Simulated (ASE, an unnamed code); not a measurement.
# Settings and their price: void in CeO2 (87 atoms)

The cell holds 87 atoms: 29 Ce and 58 O. Cell: a = 10.822 Å, b = 10.822 Å, c = 10.822 Å, α = 90.0°, β = 90.0°, γ = 90.0°. It derives from CeO2 (fluorite-type), repeated 2×2×2. Fluorite-type CeO2 (a = 5.411 Å), 2 x 2 x 2 conventional cells, the 3 Ce, 6 O nearest the centre removed; not relaxed, displaced by a Gaussian of 0.02 Å. Nearest the centre at fractional (0.533, 0.518, 0.506): O23 at 2.65 Å, O3 at 2.72 Å, Ce75 at 3.62 Å, Ce81 at 3.68 Å, Ce66 at 3.74 Å, Ce72 at 3.74 Å, Ce61 at 3.95 Å, Ce44 at 3.96 Å.

Geometry: as built.

Reference run: Kohn-Sham DFT, PBE, PAW (set soft_2), plane waves (unnamed code), cutoff 420 eV, Γ point, fermi-dirac smearing of 0.05 eV.

| Item | Value |
| --- | --- |
| r.m.s. force component | 1.041 eV/Å |
| pressure | 2.126 GPa |
| spacing of highest filled and lowest empty level | 0.0938 eV |
| SCF cycles | 29 |
| time | 87 s on 4 threads of Arm Neoverse V2, shared host |

Variants, in no order:
A. dispersion D3(BJ)+ATM
B. own harder PAW set (930 eV)
C. functional LDA

Q: Order the variants from the smallest to the largest r.m.s. change of the forces.

B, A, C.

```
                       variant  Δ force, r.m.s. (meV/Å)  share of r.m.s. force (%)
B. own harder PAW set (930 eV)                     4.16                      0.400
      A. dispersion D3(BJ)+ATM                     7.37                      0.708
             C. functional LDA                      110                       10.6
```

The main run has no spin polarisation, so moments on Ce can't form in it, and no Hubbard term.

[Logs are printed without paths, hosts, clocks, repeated set-up lines and the standing remarks that a program may print on its own settings, such as how far it seeks lower states.]

[Hosts, paths, dates, database ids (printed as entryN), source tags and the programs' standing remarks are cut or masked in the printed files.]
